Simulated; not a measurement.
# Hf/AlN/TaC: current against voltage, part 2 of 4

Wanted: I(V) for Hf/AlN/TaC. The lower electrode is Hf hcp(0001), the upper one TaC rock salt(111); the barrier is AlN zinc blende(111) (whole bilayers). In the first transport cell, after relaxation, the nearest pair of electrode and barrier is Hf–N at 2.09 Å, along the normal, at the lower face and Ta–Al at 3.21 Å, at a slant, at the upper one. All share a net of side 3.2 Å, which strains the lower electrode by +0.0 %, the upper one by +1.0 % and the barrier by +2.9 %, against typed lattice constants near PBE's. The first steps treat the bulk electrodes alone.

PBE DFT, plane waves, PAW files (the session's first sound run).

So far: Set-up; Layer spacing of the electrode, 2 atoms, electrode Hf hcp(0001); The strained electrode, 6 atoms, electrode TaC rock salt(111).

### 4. Relaxation

System of this step: Hf/AlN/TaC. The cell holds 14 atoms: 4 Hf, 3 N, 3 Al, 2 Ta and 2 C. Its edges and angles: a = 3.200 Å, b = 3.200 Å, c = 37.852 Å, α = 90.0°, β = 90.0°, γ = 120.0°. Vacuum lies along c.

Tunnelling depends exponentially on distance, so the interfaces are relaxed first. A short slab in vacuum serves: only the barrier and the layers next to it are taken over, and later cells can add or drop layers in the barrier's middle. The dipole correction removes the field that unlike faces would set up across the vacuum.

Input file input.yaml:

```yaml
crystal:
  lattice:
    - [3.2, 0.0, 0.0]
    - [-1.6, 2.7712812921, 0.0]
    - [0.0, 0.0, 37.8515152041]
  atoms:
    - { symbol: Hf, position: [0.33333333, 0.66666667, 0.2113521733] }
    - { symbol: Hf, position: [0.0, 0.0, 0.278060203] }
    - { symbol: Hf, position: [0.33333333, 0.66666667, 0.3447682326] }
    - { symbol: Hf, position: [0.0, 0.0, 0.4114762623] }
    - { symbol: "N", position: [0.0, 0.0, 0.4777880067] }
    - { symbol: Al, position: [0.33333333, 0.66666667, 0.4942313886] }
    - { symbol: "N", position: [0.33333333, 0.66666667, 0.5435615341] }
    - { symbol: Al, position: [0.66666667, 0.33333333, 0.5600049159] }
    - { symbol: "N", position: [0.66666667, 0.33333333, 0.6093350615] }
    - { symbol: Al, position: [0.0, 0.0, 0.6257784433] }
    - { symbol: Ta, position: [0.33333333, 0.66666667, 0.6868759177] }
    - { symbol: C, position: [0.66666667, 0.33333333, 0.7207998874] }
    - { symbol: Ta, position: [0.0, 0.0, 0.754723857] }
    - { symbol: C, position: [0.33333333, 0.66666667, 0.7886478267] }
kpoints:
  mp_grid: { grid: [8, 8, 1] }
scf:
  occupations: { method: fermi_dirac, width: 0.1 }
  max_iter: 150
hamiltonian:
  xc: pbe
efield:
  axis: 3
  dipole_correction: true
relax:
  f_tol: 0.04
  max_steps: 60
output:
  forces: true
```

Started as:

```console
$ dft run input.yaml --threads 4 --pin off --max-ram 16384MiB --backend cpu --events-out ev --progress --plain --runs-dir out
```

Numbers of over 12 decimals in the logs are rounded to 6 here.

The program printed:

```text
[...]
Crystal: 14 atoms, lattice volume = 335.671 Å³
Basis set: ecut = 420 eV, 6643 PW (Γ), exchange–correlation on 48×48×512 points (8 copies of the dense FFT grid, shifted against one another)
Bands: 98, of which v1, the nominal top of the filled ones, is band 81 counted from 1 (80 counted from 0)
Symmetry: 6 space group operations
[...]
k-points: 10 of 64 (time reversal used)
[...]
SCF iter   1: F=—  HF=-86019.839789 eV  |F-HF|=—  |Δ(HF+E_count)|=         —  Δρ=1.05e-2  dr2=8.33e0  ethr=1.77e-3  p=-0.085 e·Å  D=-4.61e-2 V/Å  ΔV_dip=1.74 eV  dr2_dipole=4.25e0  V_vac-E_F(+/−)=6.22/4.49 eV  ⟨swp⟩=7.5  Hψ=4298  notcnv=0  defer=3
efield: sawtooth ramp at fractional position 0.9500 (placed from the atoms, in the widest stretch of the axis that holds none; the zero of the levels goes with the place), width 0.1000; the density the first Hamiltonian is built on has a dipole p = -0.085 e·Å; the dipole correction subtracts the counter field D = -4.61e-2 V/Å, which shifts the + side's vacuum level by +1.74 eV against the − side's; the planar-averaged density in the ramp window peaks in size at 8.3e-5 e/Å³
[...]
SCF iter   2: F=—  HF=-86019.617079 eV  |F-HF|=—  |Δ(HF+E_count)|=   2.23e-1  Δρ=5.38e-3  dr2=9.49e-1  ethr=1.77e-3  p=-0.106 e·Å  D=-5.72e-2 V/Å  ΔV_dip=2.17 eV  dr2_dipole=9.17e-1  V_vac-E_F(+/−)=6.47/4.31 eV  ⟨swp⟩=2.9  Hψ=1265  notcnv=0  defer=13
[...]
SCF iter   8: F=-86019.608380 eV  HF=-86019.608391 eV  |F-HF|=1.15e-5  |Δ(HF+E_count)|=   2.27e-6  Δρ=1.76e-5  dr2=6.65e-6  ethr=2.47e-8  p=-0.116 e·Å  D=-6.28e-2 V/Å  ΔV_dip=2.38 eV  dr2_dipole=6.06e-6  V_vac-E_F(+/−)=6.71/4.33 eV  ⟨swp⟩=5.1  Hψ=3715  notcnv=0
WARN: efield: at this solve's end the planar-averaged density reaches 1.68e-5 e/Å³ inside the ramp window [0.9236, 0.0764] (bound 1e-5 e/Å³); the window's nearer edge stands 5.11 Å from this solve's nearest atom along the axis. Its work functions, free energy, forces, stress, dipole, levels and responses can be off, and this figure does not tell by how much. A short vacuum, a low `basis.ecutwfc` or `basis.ecutrho_ratio` and negative occupations (`scf.occupations.method`) can put density there. See the manual's quickstart, § The vacuum guard
SCF 1 converged in 8 iterations: F = -86019.608380 eV  dr2 = 6.65e-6
[...]
relax step   1: F+E_penalty+E_count = -86019.60837977 eV  Δ(F+E_penalty+E_count) = +0.000e0 eV  max|allowed force component| = 3.245e0 eV/Å  Δτ_max = 0.0000 Å  (8 SCF iters, dr2 threshold 4.00e-5 eV, accepted)
[...]
SCF iter   1: F=—  HF=-86021.363537 eV  |F-HF|=—  |Δ(HF+E_count)|=         —  Δρ=1.65e-2  dr2=6.73e0  ethr=3.10e-3  p=-0.116 e·Å  D=-6.28e-2 V/Å  ΔV_dip=2.38 eV  dr2_dipole=1.49e0  V_vac-E_F(+/−)=6.69/4.32 eV  ⟨swp⟩=5.6  Hψ=2744  notcnv=0  defer=6
efield: sawtooth ramp at fractional position 0.9500 (handed on by an earlier solve), width 0.1000; the density the first Hamiltonian is built on has a dipole p = -0.116 e·Å; the dipole correction subtracts the counter field D = -6.28e-2 V/Å, which shifts the + side's vacuum level by +2.38 eV against the − side's; the planar-averaged density in the ramp window peaks in size at 1.4e-5 e/Å³
[...]
SCF iter   2: F=—  HF=-86021.020919 eV  |F-HF|=—  |Δ(HF+E_count)|=   3.43e-1  Δρ=8.04e-3  dr2=3.61e-1  ethr=3.10e-3  p=-0.112 e·Å  D=-6.04e-2 V/Å  ΔV_dip=2.29 eV  dr2_dipole=5.41e-2  V_vac-E_F(+/−)=6.58/4.29 eV  ⟨swp⟩=2.8  Hψ=1554  notcnv=0  defer=12
[...]
SCF iter   7: F=-86020.958277 eV  HF=-86020.958310 eV  |F-HF|=3.34e-5  |Δ(HF+E_count)|=   3.51e-5  Δρ=6.80e-5  dr2=5.00e-5  ethr=6.17e-8  p=-0.120 e·Å  D=-6.48e-2 V/Å  ΔV_dip=2.45 eV  dr2_dipole=5.72e-7  V_vac-E_F(+/−)=6.77/4.31 eV  ⟨swp⟩=4.5  Hψ=4608  notcnv=0
[...]
SCF 2 converged in 7 iterations: F = -86020.958277 eV  dr2 = 5.00e-5
[...]
relax step   2: F+E_penalty+E_count = -86020.95827709 eV  Δ(F+E_penalty+E_count) = -1.350e0 eV  max|allowed force component| = 1.699e0 eV/Å  Δτ_max = 0.1939 Å  (7 SCF iters, dr2 threshold 1.00e-4 eV, accepted)
SCF iter   1: F=—  HF=-86021.591733 eV  |F-HF|=—  |Δ(HF+E_count)|=         —  Δρ=1.90e-2  dr2=8.30e0  ethr=3.10e-3  p=-0.120 e·Å  D=-6.48e-2 V/Å  ΔV_dip=2.45 eV  dr2_dipole=1.43e-1  V_vac-E_F(+/−)=6.76/4.30 eV  ⟨swp⟩=6.2  Hψ=2854  notcnv=0  defer=12
[...]
SCF iter   8: F=-86021.151194 eV  HF=-86021.151199 eV  |F-HF|=4.67e-6  |Δ(HF+E_count)|=   2.82e-5  Δρ=2.42e-5  dr2=5.84e-6  ethr=6.17e-8  p=-0.124 e·Å  D=-6.68e-2 V/Å  ΔV_dip=2.53 eV  dr2_dipole=1.05e-6  V_vac-E_F(+/−)=6.83/4.30 eV  ⟨swp⟩=4.9  Hψ=4611  notcnv=0
SCF 3 converged in 8 iterations: F = -86021.151194 eV  dr2 = 5.84e-6
relax step   3: F+E_penalty+E_count = -86021.15119402 eV  Δ(F+E_penalty+E_count) = -1.929e-1 eV  max|allowed force component| = 1.657e0 eV/Å  Δτ_max = 0.1950 Å  (8 SCF iters, dr2 threshold 1.00e-4 eV, accepted)
[...]
relax step   4: F+E_penalty+E_count = -86021.23840129 eV  Δ(F+E_penalty+E_count) = -8.721e-2 eV  max|allowed force component| = 3.067e-1 eV/Å  Δτ_max = 0.0544 Å  (6 SCF iters, dr2 threshold 1.00e-4 eV, accepted)
[...]
relax step   5: F+E_penalty+E_count = -86021.23555828 eV  Δ(F+E_penalty+E_count) = +2.843e-3 eV  max|allowed force component| = 3.111e-1 eV/Å  Δτ_max = 0.0881 Å  (7 SCF iters, dr2 threshold 5.88e-6 eV, rejected (line search))
[...]
relax step   6: F+E_penalty+E_count = -86021.24745896 eV  Δ(F+E_penalty+E_count) = -9.058e-3 eV  max|allowed force component| = 6.413e-2 eV/Å  Δτ_max = 0.0396 Å  (9 SCF iters, accepted)
SCF iter   1: F=—  HF=-86021.248895 eV  |F-HF|=—  |Δ(HF+E_count)|=         —  Δρ=7.77e-4  dr2=2.02e-2  ethr=1.57e-4  p=-0.123 e·Å  D=-6.61e-2 V/Å  ΔV_dip=2.50 eV  dr2_dipole=2.78e-3  V_vac-E_F(+/−)=6.80/4.30 eV  ⟨swp⟩=2.1  Hψ=1307  notcnv=0  defer=15
[...]
SCF iter   7: F=-86021.247986 eV  HF=-86021.247986 eV  |F-HF|=4.40e-8  |Δ(HF+E_count)|=   4.66e-9  Δρ=2.46e-6  dr2=6.83e-8  ethr=6.17e-11  p=-0.122 e·Å  D=-6.60e-2 V/Å  ΔV_dip=2.50 eV  dr2_dipole=1.12e-8  V_vac-E_F(+/−)=6.80/4.30 eV  ⟨swp⟩=6.0  Hψ=4196  notcnv=0
[...]
SCF 7 converged in 7 iterations: F = -86021.247986 eV  dr2 = 6.83e-8
relax step   7: F+E_penalty+E_count = -86021.24798557 eV  Δ(F+E_penalty+E_count) = -5.266e-4 eV  max|allowed force component| = 2.492e-2 eV/Å  Δτ_max = 0.0082 Å  (7 SCF iters, accepted)
SCF converged after 7 iterations
Free energy (F): -86021.247986 eV
[...]
Internal energy: -86020.962218 eV  (E = F + TS)
E sigma→0 (E₀):  -86021.105102 eV
Entropy (-TS):   -0.285768 eV (-20.412 meV/atom)
Fermi energy:    7.375971 eV
Dipole field:    D = -0.066084 V/Å  (p = -0.122588 e·Å, saw-weighted, corrected)
Work function:   Φ+ = 6.8001 eV   Φ− = 4.2986 eV
Levels:          The Fermi level and band energies are counted from a zero that moves with the ramp; work functions are not
Vacuum region:   at the solve's end the planar-averaged density reaches 1.05e-5 e/Å³ inside the ramp window [0.9236, 0.0764] (bound 1e-5 e/Å³), and -2.44e-6 e/Å³ on another of its planes
[...]
--- Forces (eV/Å), atoms counted from 1 ---
  atom   1  Hf     0.00000000    -0.00000000    -0.00052112
  atom   2  Hf    -0.00000000     0.00000000     0.00570066
  atom   3  Hf     0.00000000    -0.00000000    -0.00676184
  atom   4  Hf     0.00000000     0.00000000    -0.00710430
  atom   5  N     -0.00000000     0.00000000     0.01131485
  atom   6  Al     0.00000000    -0.00000000    -0.00315476
  atom   7  N      0.00000000     0.00000000     0.01061287
  atom   8  Al     0.00000000    -0.00000000    -0.00586078
  atom   9  N     -0.00000000     0.00000000    -0.02491687
  atom  10  Al     0.00000000    -0.00000000     0.02157629
  atom  11  Ta    -0.00000000     0.00000000    -0.01136528
  atom  12  C      0.00000000    -0.00000000     0.01527967
  atom  13  Ta    -0.00000000     0.00000000    -0.00774691
  atom  14  C      0.00000000     0.00000000     0.00298548
  max |Σ_I F_I| component: 3.79e-5 eV/Å
--- Relaxed structure (7 steps of the walk, 6 accepted, 0 SCFs on fresh bases) ---
  F+E_penalty+E_count = -86021.24798557 eV   max|allowed force component| = 2.492e-2 eV/Å
  atoms:
    - { symbol: Hf, position: [0.333333, 0.666667, 0.216765] }
    - { symbol: Hf, position: [4.0585307685180085e-17, -2.379049341436695e-17, 0.280195] }
    - { symbol: Hf, position: [0.333333, 0.666667, 0.348131] }
    - { symbol: Hf, position: [4.235396636637444e-17, -2.3790493414366997e-17, 0.417651] }
    - { symbol: N, position: [3.7494786625258225e-17, -2.379049341436705e-17, 0.472863] }
    - { symbol: Al, position: [0.333333, 0.666667, 0.488726] }
    - { symbol: N, position: [0.333333, 0.666667, 0.538801] }
    - { symbol: Al, position: [0.666667, 0.333333, 0.555418] }
    - { symbol: N, position: [0.666667, 0.333333, 0.605493] }
    - { symbol: Al, position: [3.866484209863316e-17, -2.379049341436711e-17, 0.623526] }
    - { symbol: Ta, position: [0.333333, 0.666667, 0.692730] }
    - { symbol: C, position: [0.666667, 0.333333, 0.720387] }
    - { symbol: Ta, position: [4.2416240676087513e-17, -2.3790493414371622e-17, 0.761041] }
    - { symbol: C, position: [0.333333, 0.666667, 0.785675] }
```

Elapsed: 60 s, on 4 threads of Arm Neoverse V1, shared host; peak memory 1.1 GiB.

Relaxation path:

| step | energy less that of the first step (eV) | largest force component (eV/Å) |
| --- | --- | --- |
| 1 | 0.0000 | 3.2448 |
| 2 | -1.3499 | 1.6989 |
| 3 | -1.5428 | 1.6573 |
| 4 | -1.6300 | 0.3067 |
| 5 | -1.6272 | 0.3111 |
| 6 | -1.6391 | 0.0641 |
| 7 | -1.6396 | 0.0249 |

Relaxation step 5 was tried and not accepted.

The run keeps the 6 symmetry operations that it works with, so distortions that break them were not tested.

The atoms that moved most (Å):

| atom | dx | dy | dz | length |
| --- | --- | --- | --- | --- |
| Ta13 | 0.000 | 0.000 | 0.239 | 0.239 |
| Hf4 | 0.000 | 0.000 | 0.234 | 0.234 |
| Ta11 | 0.000 | 0.000 | 0.222 | 0.222 |
| Al6 | 0.000 | 0.000 | -0.208 | 0.208 |
| Hf1 | 0.000 | 0.000 | 0.205 | 0.205 |
| N5 | 0.000 | 0.000 | -0.186 | 0.186 |
| N7 | 0.000 | 0.000 | -0.180 | 0.180 |
| Al8 | 0.000 | 0.000 | -0.174 | 0.174 |

The relaxed structure:

```cif
data_structure
_symmetry_space_group_name_H-M 'P 1'
_symmetry_Int_Tables_number 1
_cell_length_a 3.2000
_cell_length_b 3.2000
_cell_length_c 37.8515
_cell_angle_alpha 90.000
_cell_angle_beta 90.000
_cell_angle_gamma 120.000
_cell_volume 335.67
loop_
_atom_site_label
_atom_site_type_symbol
_atom_site_fract_x
_atom_site_fract_y
_atom_site_fract_z
_atom_site_occupancy
Hf1 Hf 0.33333 0.66667 0.21676 1
Hf2 Hf 0.00000 0.00000 0.28019 1
Hf3 Hf 0.33333 0.66667 0.34813 1
Hf4 Hf 0.00000 0.00000 0.41765 1
N5 N 0.00000 0.00000 0.47286 1
Al6 Al 0.33333 0.66667 0.48873 1
N7 N 0.33333 0.66667 0.53880 1
Al8 Al 0.66667 0.33333 0.55542 1
N9 N 0.66667 0.33333 0.60549 1
Al10 Al 0.00000 0.00000 0.62353 1
Ta11 Ta 0.33333 0.66667 0.69273 1
C12 C 0.66667 0.33333 0.72039 1
Ta13 Ta 0.00000 0.00000 0.76104 1
C14 C 0.33333 0.66667 0.78568 1
```

This step gave:

* free energy: -86021.2480 eV
* Fermi energy: 7.376 eV

The largest force component on a free atom ends at 0.025 eV/Å. At one or more of this run's solves the program warned of density in the dipole ramp over its bound, where dipole, forces and levels can be off.

[end of part 2 of 4]

[Logs are printed without paths, hosts, clocks, repeated set-up lines and the standing remarks that a program may print on its own settings, such as how far it seeks lower states.]

[Hosts, paths, dates, database ids (printed as entryN), source tags and the programs' standing remarks are cut or masked in the printed files.]
